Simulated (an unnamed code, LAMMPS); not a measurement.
# What went wrong? glassy 57SiO2-27Al2O3-16BaO (mol %) (149 atoms)

Program: the unnamed code. The cell: 25 Si, 24 Al, 7 Ba and 93 O.

Contents of input.yaml:

```yaml
crystal:
  lattice:
    - [12.2866, 0.0, 0.0]
    - [0.0, 12.2866, 0.0]
    - [0.0, 0.0, 12.2866]
  atoms:
    - { symbol: Si, position: [0.21718, 0.85645, 0.61604] }
    - { symbol: Si, position: [0.63965, 0.77776, 0.15884] }
    - { symbol: Si, position: [0.43428, 0.96216, 0.67604] }
    - { symbol: Si, position: [0.99388, 0.77292, 0.74085] }
    - { symbol: Si, position: [0.24228, 0.45895, 0.06451] }
    - { symbol: Si, position: [0.04476, 0.18605, 0.3817] }
    - { symbol: Si, position: [0.13762, 0.37212, 0.84587] }
    - { symbol: Si, position: [0.22105, 0.76784, 0.36945] }
    - { symbol: Si, position: [0.45024, 0.82332, 0.88001] }
    - { symbol: Si, position: [0.18957, 0.63197, 0.70217] }
    - { symbol: Si, position: [0.43377, 0.56082, 0.94628] }
    - { symbol: Si, position: [0.26196, 0.14771, 0.11151] }
    - { symbol: Si, position: [0.97658, 0.78294, 0.15609] }
    - { symbol: Si, position: [0.83757, 0.42465, 0.31196] }
    - { symbol: Si, position: [0.35528, 0.19781, 0.34974] }
    - { symbol: Si, position: [0.66119, 0.55158, 0.03421] }
    - { symbol: Si, position: [0.75284, 0.65874, 0.82698] }
    - { symbol: Si, position: [0.27958, 0.42692, 0.4498] }
    [... 125 atom lines left out ...]
    - { symbol: O, position: [0.08872, 0.67828, 0.77192] }
    - { symbol: O, position: [0.94978, 0.12991, 0.00908] }
    - { symbol: O, position: [0.32739, 0.186, 0.21886] }
    - { symbol: O, position: [0.75345, 0.78592, 0.8675] }
    - { symbol: O, position: [0.75107, 0.19425, 0.78975] }
    - { symbol: O, position: [0.75696, 0.24094, 0.01688] }
kpoints:
  mp_grid: { grid: [1, 1, 1] }
hamiltonian:
  xc: pbe
scf:
  occupations: { method: fermi_dirac, width: 0.025 }
  eigensolver: { kind: { support_functions: { accuracy: medium, spacing: 0.6 } } }
  max_iter: 100
output:
  forces: true
```

On the command line:

```console
> dft run input.yaml --threads 4 --pin off --max-ram 8192MiB --backend cpu --events-out ev --progress --plain --runs-dir out
```

Numbers of over 12 decimals in the logs are rounded to 6 here.

Output:

```text
Warning: scf.eigensolver.kind.support_functions: disabling space-group detection — the functions' gradient is summed over unrotated k-points, so no spatial operation reduces the k-mesh or symmetrises the density; time reversal is kept, so that k and −k are solved as one point where they differ and the mesh holds both, and exact exchange and, on two spinor components, a DFT+U term hold to it where the run has them: [...]
Warning: basis.ecutwfc = 464 eV, auto-derived: no grid that the accuracy of the support functions lays serves the files at the lower one that their records recommend; a deck with other species or settings can derive another value
settings of this run that can trade accuracy for cost: scf.eigensolver.kind.support_functions [...]
Engine: dft, x86_64-unknown-linux-gnu
Pseudopotentials: kind: paw
Pseudopotential: Si, paw, valence charge 4, recommended cutoff 420 eV (normal), Si.paw
Pseudopotential: Al, paw, valence charge 3, recommended cutoff 420 eV (normal), Al.paw
Pseudopotential: Ba, paw, valence charge 10, recommended cutoff 420 eV (normal), Ba.paw
Pseudopotential: O, paw, valence charge 6, recommended cutoff 420 eV (normal), O.paw
[... 5 lines on functional and potentials left out ...]
Crystal: 149 atoms, lattice volume = 1854.792 Å³
Basis set: ecut = 464 eV, 42115 PW (Γ), exchange–correlation on 180×180×180 points (8 copies of the dense FFT grid, shifted against one another)
Bands: 480, of which v1, the nominal top of the filled ones, is band 400 counted from 1 (399 counted from 0)
Symmetry: 1 space group operations
k-points: 1
[... 9 lines on functional and potentials left out ...]
Initial density: superposition of atomic densities (chi_scale 0.1, normalization cell, long waves 41 % of neutral atoms (reshape's long-wave potential 1.41 eV rms, cloud 2.81 Å wide))
Initial wavefunctions: pseudopotential atomic-orbital guess
Functional: x = pbe(κ = 0.804, μ = 0.219515), c = pbe(β = 0.066725)
SCF iter   1: F=—  HF=-121849.374844 eV  |F-HF|=—  |Δ(HF+E_count)|=         —  Δρ=1.92e-1  dr2=3.47e2  ethr=1.00e-1
preconditioner: auto → Resta (q_TF=auto, 2.372 Å⁻¹)  ε∞=7.0  [insulator: Δε(μ)=0.166 eV  Ē_g=13.918 eV  σ=0.025 eV  W_gap=0.93  n_scr=436 (ndim 8)  ℏωp=24.1 eV  f_vac=0.004  D(μ)=5.42/eV (n_scr^D=18)  ε∞_Penn≈4.0]
SCF iter   2: F=—  HF=-122008.790428 eV  |F-HF|=—  |Δ(HF+E_count)|=    1.59e2  Δρ=6.53e-2  dr2=6.73e1  ethr=4.33e-2
preconditioner: auto → Resta (q_TF=auto, 2.372 Å⁻¹)  ε∞=11.7  [insulator: Δε(μ)=2.250 eV  Ē_g=14.803 eV  σ=0.025 eV  W_gap=1.00  n_scr=436 (ndim 8)  ℏωp=24.2 eV  f_vac=0.014  D(μ)=0.00/eV (n_scr^D=0)  ε∞_Penn≈3.7]
SCF iter   3: F=—  HF=-122011.506834 eV  |F-HF|=—  |Δ(HF+E_count)|=    2.72e0  Δρ=2.45e-2  dr2=1.45e1  ethr=8.41e-3  κ⁻¹=1.0e0(r=1)
SCF iter   4: F=—  HF=-122011.066659 eV  |F-HF|=—  |Δ(HF+E_count)|=   4.40e-1  Δρ=6.75e-3  dr2=3.60e0  ethr=1.81e-3  κ⁻¹=5.5e-2(r=2)
SCF iter   5: F=—  HF=-122011.399037 eV  |F-HF|=—  |Δ(HF+E_count)|=   3.32e-1  Δρ=3.45e-3  dr2=8.54e-1  ethr=4.49e-4  κ⁻¹=4.7e-3(r=3)
SCF iter   6: F=—  HF=-122011.412293 eV  |F-HF|=—  |Δ(HF+E_count)|=   1.33e-2  Δρ=1.42e-3  dr2=9.24e-2  ethr=1.07e-4  κ⁻¹=3.7e-4(r=4)
SCF iter   7: F=—  HF=-122011.629384 eV  |F-HF|=—  |Δ(HF+E_count)|=   2.17e-1  Δρ=6.52e-4  dr2=1.68e-2  ethr=1.16e-5  κ⁻¹=2.3e-4(r=5)
SCF iter   8: F=—  HF=-122011.680338 eV  |F-HF|=—  |Δ(HF+E_count)|=   5.10e-2  Δρ=2.59e-4  dr2=3.63e-3  ethr=2.10e-6  κ⁻¹=3.4e-5(r=6)
SCF iter   9: F=—  HF=-122011.706298 eV  |F-HF|=—  |Δ(HF+E_count)|=   2.60e-2  Δρ=1.16e-4  dr2=6.01e-4  ethr=4.54e-7  κ⁻¹=3.4e-6(r=7)
SCF iter  10: F=—  HF=-122011.722967 eV  |F-HF|=—  |Δ(HF+E_count)|=   1.67e-2  Δρ=5.38e-5  dr2=1.21e-4  ethr=7.51e-8  κ⁻¹=4.9e-6(r=7)
SCF iter  11: F=—  HF=-122011.735098 eV  |F-HF|=—  |Δ(HF+E_count)|=   1.21e-2  Δρ=2.19e-5  dr2=1.94e-5  ethr=1.51e-8  κ⁻¹=4.1e-6(r=7)
SCF iter  12: F=—  HF=-122011.744478 eV  |F-HF|=—  |Δ(HF+E_count)|=   9.38e-3  Δρ=1.03e-5  dr2=4.32e-6  ethr=2.43e-9  κ⁻¹=4.5e-6(r=7)
SCF iter  13: F=-122011.744479 eV  HF=-122011.744479 eV  |F-HF|=2.50e-7  |Δ(HF+E_count)|=   7.92e-7  Δρ=3.99e-6  dr2=7.77e-7  ethr=5.40e-10
SCF 1 converged in 13 iterations: F = -122011.885116 eV  dr2 = 7.77e-7
[...]
SCF converged after 13 iterations
Stability not checked: this state was not tested for a lower state beside it, because the mixer in use, unlike msr1, does not test its closes by its own steps (another_mixer; see scf.mixing.algorithm and scf.lower_state_search)
Free energy (F): -122011.885116 eV
Harris-Foulkes:  -122011.885116 eV  (|F-HF|=2.50e-7)
Internal energy: -122011.885116 eV  (E = F + TS)
E sigma→0 (E₀):  -122011.885116 eV
Fermi energy:    7.532547 eV
--- Per-component energies (eV) ---
  E_band       = -2234.680118
  E_kinetic    = 22376.770906
  E_local      = -42383.360819  (includes V_loc(G=0)·N_el)
  E_nonlocal   = 2357.140541
  E_softening  = -9.348816  (part of E_nonlocal)
  E_grid_corr  = -586.575355  (part of E_nonlocal)
  E_hartree    = 15341.543953
  E_xc         = -11666.773285
  E_vxc        = -13244.610892  (∫ρ·V_xc dr)
  E_paw        = -73844.471589  (= ΣΔE_a)
  E_vpaw       = -2023.784047  (= ΣTr[D̂ρ^β])
  E_aug_tail   = 0.064659  (compensation charges beyond the density's cutoff)
  E_ewald      = -34192.658843
  E_smearing   = -0.000000  (= −TS)
  E_closure    = -0.000000  (closes the sum)
  E_support_correction = -0.140637  (second-order, or where that is not computed along the SCF)
  E_support_correction_error = 1.4e-2  (of E_support_correction; not in F)
  Σ components = -122011.885116   (vs F -122011.885116, Δ=0.00e0)
--- Forces (eV/Å), atoms counted from 1 ---
  atom   1  Si    -1.20598896    -0.82323922    -0.53150991
  atom   2  Si    -2.95109611    -0.97029973    -0.13523289
  atom   3  Si     1.18078949    -2.01267375     4.07008033
  atom   4  Si     3.04665908     1.15470107     0.52398945
  atom   5  Si     1.99672595     2.55514224    -1.30724521
  atom   6  Si    -3.12236404    -1.82973371    -0.87174251
  atom   7  Si    -0.54646848    -0.06073026     0.95218821
  atom   8  Si    -3.84301643    -1.09999560     1.67793055
  atom   9  Si     2.54925237    -1.98733901    -2.48363738
  atom  10  Si     1.04776093     2.26912739    -2.71392990
  atom  11  Si    -0.69612303     2.45329735     0.27847944
  atom  12  Si    -3.31598110     0.34226615     2.23352999
  atom  13  Si     3.26642866     0.38309507     1.98019868
  atom  14  Si    -2.01723857    -0.55524386     1.17740805
[...]
atom 148  O      5.38412302   -21.34631088    -3.24273580
  atom 149  O     10.18609386   -13.67926964     9.11935751
  max |Σ_I F_I| component: 8.91e1 eV/Å
--- Band table (eV) ---
  k-point 0: bands = ["-21.3849", "-21.1727", "-20.7410", "-20.7291", [... 395 levels ...], "6.3034", "8.7538", "10.0146", "10.0909", "10.2377", "10.3307", "10.3724", "10.4648", "10.5369", "10.6060", "10.6389", "10.7303"]
  guard bands above this table: 69 of the run's 480 bands (output.publish_guard_bands: true publishes all)
settings of this run that can trade accuracy for cost: scf.eigensolver.kind.support_functions [...]
```

Run time: 63 s. Hardware: 4 threads of INTEL XEON PLATINUM 8581C at 2.30GHz (Emerald Rapids), shared host; peak memory 2.8 GiB.

Against a sound run (Kohn-Sham DFT, PBE, PAW (set soft_2), plane waves):

- r.m.s. difference of force components: 9593 meV/Å
- longest difference of force vectors: 29490 meV/Å
- force difference over r.m.s. force: 790.4 %
- energy difference: 9233 meV/atom

What is at fault here, and what would mend it?

A grid far too coarse: support_functions.accuracy = "medium" and support_functions.spacing = 0.6.

The fix is to leave the spacing at the level's default.

The run converged all the same, so the exit status doesn't show the fault.

[Logs are printed without paths, hosts, clocks, repeated set-up lines and the standing remarks that a program may print on its own settings, such as how far it seeks lower states.]

[Hosts, paths, dates, database ids (printed as entryN), source tags and the programs' standing remarks are cut or masked in the printed files.]
